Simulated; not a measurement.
Records of electronic-structure calculations.

```
(PbS)1(AgBr)3 [001] superlattice, started as rocksalt type: from the cell to its
1.0
     2.84422    2.84422    0.00000
    -2.84422    2.84422    0.00000
     0.00000    0.00000   11.20821
Ag Br Pb S
3 3 1 1
Direct
  0.50000 0.50000 0.22954
  0.00000 0.00000 0.50000
  0.50000 0.50000 0.77046
  0.00000 0.00000 0.26492
  0.50000 0.50000 0.50000
  0.00000 0.00000 0.73508
  0.00000 0.00000 0.00000
  0.50000 0.50000 0.00000
# method: DFT LDA, scalar-relativistic, plane waves, PAW
# program: unnamed code
# settings of one run: cutoff 420 eV, 8×8×4 k-mesh, Methfessel-Paxton occupations, smearing width 0.15 eV
# cost: 1 run, 67 s in all on 8 threads of Intel Xeon 6975P-C (Granite Rapids), shared host (the runs of this entry)
# notes: The structure was built from a prototype and need not be the compound’s stable phase. With no gap, or one that is small against the smearing, the frequencies hang on the k mesh and the smearing, most of all near Kohn anomalies. A semilocal functional can close a gap that the real compound would have, so the metallic treatment may be an artefact of the level. An optical mode within 15 cm⁻¹ of zero is at the mercy of small errors in the force constants, and even its sign is uncertain. Spin-orbit coupling is left out, which can matter for the heavy elements here. The starting cell was built on a prototype and not taken from a measurement, so the phase need not exist. [rest of the remark cut]
# space group (within 0.01 Å): P4/mmm
# volume per atom: 22.7 Å³
# electronic character: no gap on this mesh
# highest optical mode at the zone centre (no LO-TO term): 208 cm⁻¹
# lowest optical zone-centre mode: 12.1 cm⁻¹
# imaginary modes at Γ (the only wavevector solved): none
```

[Logs are printed without paths, hosts, clocks, repeated set-up lines and the standing remarks that a program may print on its own settings, such as how far it seeks lower states.]

[Hosts, paths, dates, database ids (printed as entryN), source tags and the programs' standing remarks are cut or masked in the printed files.]
